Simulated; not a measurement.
# Ag wire along [100], 9 atoms a period: bands by functional and under strain, part 2 of 4

Aim: is the Ag wire along [100], 9 atoms a period a metal or a semiconductor?

DFT PBE, plane waves, PAW; relaxation of a wire's period (the session's first sound run).

So far. Step 2 (Relaxation of atoms and period): The cell's length comes to 2.845 Å with spin left out. That is -31 % against the start, more than a small adjustment. 9 contacts a cell pass between under 1.1 and over 1.27 times the sum of covalent radii, so the wire has rearranged from the shape that names it.

## 3. Bands of the perfect wire

This step: DFT PBE, plane waves, PAW; channels and complex bands of a perfect wire.

At the relaxed period the Bloch states of the perfect wire are found at each energy: those that move forward count the open channels, and those that decay describe how a disturbance dies away inside the wire itself. An energy step of 0.035 eV is under the 0.039 eV that the program asks for its thermal average at 300 K.

input.yaml

```yaml
crystal:
  lattice:
    - [10.95, 0.0, 0.0]
    - [0.0, 10.95, 0.0]
    - [0.0, 0.0, 2.8446593435]
  atoms:
    - { symbol: Ag, position: [0.279027556, 0.279027556, 0.0] }
    - { symbol: Ag, position: [0.279027556, 0.720972444, 0.0] }
    - { symbol: Ag, position: [0.5, 0.5, 0.0] }
    - { symbol: Ag, position: [0.720972444, 0.279027556, 0.0] }
    - { symbol: Ag, position: [0.720972444, 0.720972444, 0.0] }
    - { symbol: Ag, position: [0.263072808, 0.5, 0.5] }
    - { symbol: Ag, position: [0.5, 0.263072808, 0.5] }
    - { symbol: Ag, position: [0.5, 0.736927192, 0.5] }
    - { symbol: Ag, position: [0.736927192, 0.5, 0.5] }
kpoints:
  mp_grid: { grid: [1, 1, 29] }
  band_path: { path: ["Γ", Z], npoints: 50 }
scf:
  occupations: { method: fermi_dirac, width: 0.05 }
hamiltonian:
  xc: pbe
output:
  transmission:
    e_range: [-2, 2]
    de: 0.035
    kmesh: [1, 1]
    reduced_basis: true
    leads: [[0, 0]]
  dos: { e_range: [-5, 4] }
  write_potential: true
  write_density: true
  volumetric_format: npy
  elf: true
```

Launch:

```console
$ dft run input.yaml --threads 8 --pin off --max-ram 16384MiB --backend cpu --events-out ev --progress --plain --runs-dir out
```

Numbers of over 12 decimals in the logs are rounded to 6 here.

Log:

```text
[...]
Crystal: 9 atoms, lattice volume = 341.082 Å³
Basis set: ecut = 420 eV, 6649 PW (Γ)
Bands: 103, of which v1, the nominal top of the filled ones, is band 86 counted from 1 (85 counted from 0)
Symmetry: 16 space group operations
[...]
k-points: 15 of 29
[...]
SCF iter   1: F=—  HF=-68310.827639 eV  |F-HF|=—  |Δ(HF+E_count)|=         —  Δρ=1.44e-3  dr2=2.09e-2  ethr=1.77e-3  ⟨swp⟩=6.3  Hψ=5712  notcnv=0  defer=33
[...]
SCF iter   8: F=-68310.825573 eV  HF=-68310.825573 eV  |F-HF|=3.29e-9  |Δ(HF+E_count)|=   6.06e-8  Δρ=2.21e-6  dr2=3.40e-8  ethr=5.85e-11  ⟨swp⟩=9.1  Hψ=6566  notcnv=0
SCF 1 converged in 8 iterations: F = -68310.825573 eV  dr2 = 3.40e-8
[...]
NSCF: frozen V_eff on 51 k-points
transmission: 4 of 24 steps passed
transmission: 8 of 24 steps passed
[...]
transmission: 24 of 24 steps passed
WARN: The output density's exchange-correlation potential varies sharply where the density is thin. Do not read a vacuum level from v_tot or v_xc, or from such a field of the output density. On a cell that repeats whose density bears no net charge and no dipole along the vacuum's axis use v_es (v_loc + v_h of the components); under efield.dipole_correction with no amplitude use v_es + v_field, which holds any externa [...]
SCF converged after 8 iterations
Free energy (F): -68310.825573 eV
[...]
Internal energy: -68310.789358 eV  (E = F + TS)
E sigma→0 (E₀):  -68310.807465 eV
Entropy (-TS):   -0.036215 eV (-4.024 meV/atom)
Fermi energy:    5.445417 eV
[...]
--- Band table (eV; the first three rows and the last of 15) ---
  k-point 0: bands = [... 82 lower, 2.7465, 2.7956, 3.1563, 3.9989, 4.3518, 5.3858, 5.3858, 6.5749, ... 13 higher]
  k-point 1: bands = [... 82 lower, 2.7337, 2.7783, 3.2079, 4.0338, 4.3809, 5.4191, 5.4191, 6.6236, ... 13 higher]
  k-point 2: bands = [... 82 lower, 2.7082, 2.7310, 3.3330, 4.1338, 4.4654, 5.5159, 5.5159, 6.7657, ... 13 higher]
  k-point 14: bands = [... 82 lower, 6.2639, 6.5090, 6.5090, 7.0945, 7.2668, 7.2668, 8.1661, 8.4114, ... 13 higher]
--- Transmission ---
  basis      : 1049 plane waves across, 4 finite elements along
  points     : 1, standing for a mesh of 1 x 1
  filling    : by the input's occupations and mesh, since the crystals that have channels conduct as metals do. If one of these is a semiconductor, that mesh has misplaced its level
  energies   : 115 from -2.000000 to 1.990000 eV about the Fermi level, 0.035000 eV apart; the leads are filled to 0.000000 eV, and channels, transmission and decay are at -0.005000 eV
  crystal 0  : Ag9, at the sites [0, 0], period 2.8447 Å: whole cells are its period
    offset         : up to 0.0000 Å between an atom of the period and one for which it stands
    filled         : 4.7 meV over the level at which it is neutral
    channels       : 8.000000e0 a spin
    conductance    : 5.0528e14 S/m² at 300 K; may be off by some 0.0 % by where its bands' edges are placed, 0.4 % from the distance to neutral
```

Wall time 5.3 min (8 threads of Arm Neoverse V1, shared host); peak memory 4.7 GiB.

The column dr2 measures how far the density is from self-consistency, as an energy; F and HF (Harris–Foulkes) agree once it is small.

Numbers from this step:

* energy at zero smearing: -68310.8075 eV
* channels at the energy nearest the Fermi level, one spin: 8
* conductance of the lead as this run defines it: 7.819 G₀
* band gap: 0 eV

Table of open channels of the lead, one spin by energy, zero at the Fermi level:

energy (eV), open channels of the lead, one spin and a bar from the least value:
```
   -2.000        4.0 
   -1.895        4.0 
   -1.790        4.0 
   -1.685        4.0 
   -1.615        4.0 
   -1.510        4.0 
   -1.405        5.0 #####
   -1.300        5.0 #####
   -1.195        5.0 #####
   -1.090        6.0 ##########
   -0.985        6.0 ##########
   -0.915        6.0 ##########
   -0.810        6.0 ##########
   -0.705        6.0 ##########
   -0.600        6.0 ##########
   -0.495        6.0 ##########
   -0.390        6.0 ##########
   -0.285        6.0 ##########
   -0.215        6.0 ##########
   -0.110        6.0 ##########
   -0.005        8.0 ####################
    0.100        8.0 ####################
    0.205        8.0 ####################
    0.310        8.0 ####################
    0.415        7.0 ###############
    0.485        8.0 ####################
    0.590        8.0 ####################
    0.695        8.0 ####################
    0.800        8.0 ####################
    0.905        8.0 ####################
    1.010        8.0 ####################
    1.115        8.0 ####################
    1.185       10.0 ##############################
    1.290        8.0 ####################
    1.395        8.0 ####################
    1.500        8.0 ####################
    1.605       10.0 ##############################
    1.710        9.0 #########################
    1.815        9.0 #########################
    1.885        9.0 #########################
```

The slowest values at each energy, most degenerate partners merged, listed up to 1.5 1/Å. Table of Im kz of the slowest decaying states by energy, zero at the Fermi level:

```
energy (eV)  decay 1 (Å⁻¹)  decay 2 (Å⁻¹)  decay 3 (Å⁻¹)  decay 4 (Å⁻¹)
     -2.000          0.267          0.322          0.351          0.353
     -1.790          0.221          0.325          0.339          0.383
     -1.615          0.161          0.293          0.346          0.402
     -1.405          0.236          0.348          0.418          0.444
     -1.195          0.139          0.344          0.430          0.436
     -0.985          0.330          0.423          0.437          0.574
     -0.810          0.312          0.411          0.441          0.574
     -0.600          0.278          0.394          0.443          0.573
     -0.390          0.226          0.376          0.442          0.569
     -0.215          0.160          0.359          0.439          0.565
     -0.005          0.335          0.433          0.558          0.588
      0.205          0.308          0.424          0.550          0.568
      0.415        0.00429          0.276          0.414          0.540
      0.590          0.243          0.403          0.520          0.530
      0.800          0.193          0.387          0.487          0.516
      1.010          0.118          0.368          0.449          0.500
      1.185          0.350          0.411          0.485          0.601
      1.395         0.0168          0.325          0.357          0.465
      1.605          0.289          0.294          0.442          0.579
      1.815         0.0624          0.194          0.258          0.415
```

The electronic bands at the labelled points (eV, zero at the Fermi level):

```
  point  band 83  band 84  band 85  band 86  band 87  band 88  band 89  band 90
      Γ    -2.70    -2.65    -2.29    -1.45    -1.09    -0.06    -0.06     1.13
halfway    -2.23    -2.23    -0.95    -0.09     0.13     1.32     1.32     3.17
      Z     0.48     1.28     1.28     1.60     1.60     1.69     2.78     3.03
```

ELF in the ca plane at fractional y = 0.263, with atoms of Ag within 0.2 Å of it. It is the smooth field of the valence electrons, not physical close to the nuclei.

Ten even steps from '0' (0.00) to '9' (0.80), each cell a mean:
```
000000000000000
000000000000000
111111111111111
221111111111112
443322222222334
776542222224567
998653222235689
776532222223567
433222222222233
222222233222222
222245666654222
222467899876422
222356888865322
222233455433222
222222222222222
554322222222345
987643222234678
987653222235678
665432222223456
332222122122223
111111111111111
000000000000000
000000000000000
000000000000000
```
Columns run along c (2.8 Å), rows up along a (10.9 Å). Atoms in or near the plane, at fractional coordinates: Ag at (0.00, 0.28), Ag at (0.00, 0.72), Ag at (0.50, 0.50).

Valence density in the ca plane at fractional y = 0.263, with atoms of Ag within 0.2 Å of it. It is the smooth field of the valence electrons, not physical close to the nuclei.

Ten even steps from '_' (0 e/Å³) to '@' (17 e/Å³), each cell a mean:
```
______________________________
______________________________
______________________________
______________________________
______________________________
++==--..________________..--==
@@%%++--..____________..--++%%
====::..________________..::==
______________________________
______________________________
__________..::----::..________
________::==##@@@@##==::______
________..--++####++--..______
____________........__________
______________________________
......____________________....
##**==::________________::==**
%%##++::..____________..::++##
::::..____________________..::
______________________________
______________________________
______________________________
______________________________
______________________________
```
Columns run along c (2.8 Å), rows up along a (10.9 Å). Atoms in or near the plane, at fractional coordinates: Ag at (0.00, 0.28), Ag at (0.00, 0.72), Ag at (0.50, 0.50).

Electrostatic potential energy in the ca plane at fractional y = 0.263, with atoms of Ag within 0.2 Å of it. With pseudopotentials it is smooth inside the atoms' cores, unlike the true potential.

Ten even steps from '_' (-36 eV) to '@' (10 eV), each cell a mean:
```
@@@@@@@@@@@@@@@@@@@@@@@@@@@@@@
@@@@@@@@@@@@@@@@@@@@@@@@@@@@@@
@@@@@@@@@@@@@@@@@@@@@@@@@@@@@@
@@@@@@@@@@@@@@@@@@@@@@@@@@@@@@
++****##%%@@@@@@@@@@@@%%##****
....::--++##%%@@@@%%##++--::..
______::==**%%@@@@%%**==::____
....::--++##%%@@@@%%##++--::..
******##%%%%@@@@@@@@%%%%##****
@@@@@@%%%%%%########%%%%%%@@@@
@@@@%%##++--::::::::--++##%%@@
@@%%##++::..________..::++##%%
@@%%%%**--..________..--**%%%%
@@@@%%%%##++========++##%%%%@@
%%%%%%%%%%%%%%%%%%%%%%%%%%%%%%
--====**##%%@@@@@@@@%%##**====
____..::==##%%@@@@%%##==::..__
______::==**%%@@@@%%**==::____
::--==++##%%@@@@@@@@%%##++==--
####%%%%@@@@@@@@@@@@@@@@%%%%##
@@@@@@@@@@@@@@@@@@@@@@@@@@@@@@
@@@@@@@@@@@@@@@@@@@@@@@@@@@@@@
@@@@@@@@@@@@@@@@@@@@@@@@@@@@@@
@@@@@@@@@@@@@@@@@@@@@@@@@@@@@@
```
Columns run along c (2.8 Å; values clipped at the 3rd and 97th percentile), rows up along a (10.9 Å). Atoms in or near the plane, at fractional coordinates: Ag at (0.00, 0.28), Ag at (0.00, 0.72), Ag at (0.50, 0.50).

By hand: the program gives 5.0528 × 10^14 S/m² over the cell's cross-section of 119.90 Å² = 1.199 × 10^-18 m², so one cell conducts 6.058 × 10^-4 S. Divided by G0 = 2e²/h = 7.748 × 10^-5 S this is 7.82 G0, a resistance of 1.65 kΩ.

At the computed energy nearest the Fermi level there are 8 channels a spin, and the thermal average gives 7.82 G₀.

## 4. Levels at the same atoms, level LDA, cutoff 420 eV

This step: DFT LDA, plane waves, PAW; bands of a perfect wire at the PBE geometry.

The atoms stay at the PBE geometry and the functional changes. At fixed atoms LDA and the gradient-corrected functionals usually give like bands; this run checks that. Against the first PBE run of this kind, the mesh along the wire has 22 points against 29.

input.yaml, the sections that differ from step 3:

```yaml
kpoints:
  mp_grid: { grid: [1, 1, 22] }
  band_path: { path: ["Γ", Z], npoints: 50 }
hamiltonian:
  xc: lda
# crystal, scf: as in step 3
# output: removed
```

Log:

```text
[...]
Crystal: 9 atoms, lattice volume = 341.082 Å³
Basis set: ecut = 420 eV, 6649 PW (Γ)
Bands: 103, of which v1, the nominal top of the filled ones, is band 86 counted from 1 (85 counted from 0)
Symmetry: 16 space group operations
[...]
k-points: 12 of 22
[...]
SCF iter   1: F=—  HF=-67116.819983 eV  |F-HF|=—  |Δ(HF+E_count)|=         —  Δρ=8.93e-3  dr2=2.66e-1  ethr=1.77e-3  ⟨swp⟩=6.3  Hψ=4644  notcnv=0  defer=31
[...]
SCF iter   9: F=-67116.744526 eV  HF=-67116.744526 eV  |F-HF|=3.21e-8  |Δ(HF+E_count)|=   4.56e-8  Δρ=3.17e-6  dr2=6.92e-8  ethr=5.85e-11  ⟨swp⟩=9.2  Hψ=4291  notcnv=0
SCF 1 converged in 9 iterations: F = -67116.744526 eV  dr2 = 6.92e-8
[...]
SCF converged after 9 iterations
Free energy (F): -67116.744526 eV
[...]
Internal energy: -67116.715033 eV  (E = F + TS)
E sigma→0 (E₀):  -67116.729780 eV
Entropy (-TS):   -0.029493 eV (-3.277 meV/atom)
Fermi energy:    4.995532 eV
[...]
--- Band table (eV; the first three rows and the last of 12) ---
  k-point 0: bands = [... 82 lower, 2.4119, 2.4586, 2.7263, 3.5650, 3.9320, 4.9410, 4.9410, 6.1549, ... 13 higher]
  k-point 1: bands = [... 82 lower, 2.3881, 2.4285, 2.8179, 3.6261, 3.9827, 4.9993, 4.9993, 6.2401, ... 13 higher]
  k-point 2: bands = [... 82 lower, 2.3527, 2.3527, 3.0127, 3.7951, 4.1263, 5.1645, 5.1645, 6.4843, ... 13 higher]
  k-point 11: bands = [... 82 lower, 5.4951, 6.2850, 6.2850, 6.6055, 6.6055, 6.6827, 7.7837, 8.0438, ... 13 higher]
```

The job ended after 12 s (8 threads; peak memory 1.8 GiB).

Numbers from this step:

- energy at zero smearing: -67116.7298 eV

Electronic bands along the path, in eV, zero at the Fermi level:

```
  point  band 83  band 84  band 85  band 86  band 87  band 88  band 89  band 90
      Γ    -2.58    -2.54    -2.27    -1.43    -1.06    -0.05    -0.05     1.16
halfway    -2.19    -2.19    -0.94    -0.08     0.15     1.33     1.33     3.21
      Z     0.50     1.29     1.29     1.61     1.61     1.69     2.79     3.05
```

Bands cross the Fermi level, as under PBE at the relaxed period.

## 5. Another level of theory, level PBEsol, cutoff 420 eV

This step: DFT PBEsol, plane waves, PAW; bands of a perfect wire at the PBE geometry.

The atoms stay at the PBE geometry and the functional changes. At fixed atoms LDA and the gradient-corrected functionals usually give like bands; this run checks that. Against the first PBE run of this kind, the mesh along the wire has 22 points against 29.

Edit input.yaml of step 4 so:

```diff
@@ -21,2 +21,2 @@
 hamiltonian:
-  xc: lda
+  xc: pbesol
```

Log:

```text
[...]
Crystal: 9 atoms, lattice volume = 341.082 Å³
Basis set: ecut = 420 eV, 6649 PW (Γ)
Bands: 103, of which v1, the nominal top of the filled ones, is band 86 counted from 1 (85 counted from 0)
Symmetry: 16 space group operations
[...]
k-points: 12 of 22
[...]
--- Band table (eV; the first three rows and the last of 12) ---
  k-point 0: bands = [... 82 lower, 2.6551, 2.7023, 3.0050, 3.8489, 4.2193, 5.2323, 5.2323, 6.4175, ... 13 higher]
  k-point 1: bands = [... 82 lower, 2.6325, 2.6723, 3.0940, 3.9096, 4.2698, 5.2908, 5.2908, 6.5023, ... 13 higher]
  k-point 2: bands = [... 82 lower, 2.6015, 2.6015, 3.2877, 4.0781, 4.4132, 5.4563, 5.4563, 6.7455, ... 13 higher]
  k-point 11: bands = [... 82 lower, 5.7655, 6.5512, 6.5512, 6.8739, 6.8739, 6.9385, 8.0495, 8.3178, ... 13 higher]
[key lines of the parts left out:]
SCF converged after 9 iterations
Free energy (F): -67694.647942 eV
Fermi energy:    5.285838 eV
```

It took 12 s on 8 threads; peak memory 1.8 GiB.

Electronic bands along the path, in eV, zero at the Fermi level:

```
  point  band 83  band 84  band 85  band 86  band 87  band 88  band 89  band 90
      Γ    -2.63    -2.58    -2.28    -1.44    -1.07    -0.05    -0.05     1.13
halfway    -2.21    -2.21    -0.95    -0.09     0.15     1.33     1.33     3.18
      Z     0.48     1.27     1.27     1.59     1.59     1.65     2.76     3.03
```

Bands cross the Fermi level, as under PBE at the relaxed period.

## 6. Another level of theory, level r2SCAN, cutoff 500 eV

This step: DFT r2SCAN, plane waves, PAW; bands of a perfect wire at the PBE geometry.

The atoms stay at the PBE geometry and the functional changes. r2SCAN also reads the kinetic-energy density; it often gives larger moments and wider gaps than PBE, at a higher cost. Against the first PBE run of this kind, the cutoff is 500 eV against 420 and the mesh along the wire has 22 points against 29.

Edit input.yaml of step 5 so:

```diff
@@ -21,2 +21,2 @@
 hamiltonian:
-  xc: pbesol
+  xc: r2scan
```

Log:

```text
[...]
Crystal: 9 atoms, lattice volume = 341.082 Å³
Basis set: ecut = 500 eV, 8663 PW (Γ), exchange–correlation on 320×320×96 points (64 copies of the dense FFT grid, shifted against one another)
Bands: 103, of which v1, the nominal top of the filled ones, is band 86 counted from 1 (85 counted from 0)
Symmetry: 16 space group operations
[...]
k-points: 12 of 22
[...]
--- Band table (eV; the first three rows and the last of 12) ---
  k-point 0: bands = [... 82 lower, 2.4177, 2.4703, 3.0546, 3.9149, 4.2907, 5.3881, 5.3881, 6.6652, ... 13 higher]
  k-point 1: bands = [... 82 lower, 2.4051, 2.4410, 3.1341, 3.9751, 4.3414, 5.4464, 5.4464, 6.7494, ... 13 higher]
  k-point 2: bands = [... 82 lower, 2.4093, 2.4093, 3.3281, 4.1445, 4.4871, 5.6131, 5.6131, 6.9921, ... 13 higher]
  k-point 11: bands = [... 82 lower, 5.9494, 6.8308, 6.8308, 7.1247, 7.1247, 7.2587, 8.3511, 8.6045, ... 13 higher]
[key lines of the parts left out:]
SCF converged after 8 iterations
Free energy (F): -68430.504425 eV
Fermi energy:    5.432354 eV
```

Wall time 20 s (8 threads); peak memory 2.7 GiB.

The electronic bands at the labelled points (eV, zero at the Fermi level):

```
  point  band 83  band 84  band 85  band 86  band 87  band 88  band 89  band 90
      Γ    -3.01    -2.96    -2.38    -1.52    -1.14    -0.04    -0.04     1.23
halfway    -2.36    -2.36    -0.97    -0.11     0.13     1.38     1.38     3.27
      Z     0.52     1.40     1.40     1.69     1.69     1.83     2.92     3.17
```

Bands cross the Fermi level, as under PBE at the relaxed period.

(Continued in part 3 of 4.)

[Logs are printed without paths, hosts, clocks, repeated set-up lines and the standing remarks that a program may print on its own settings, such as how far it seeks lower states.]

[Hosts, paths, dates, database ids (printed as entryN), source tags and the programs' standing remarks are cut or masked in the printed files.]
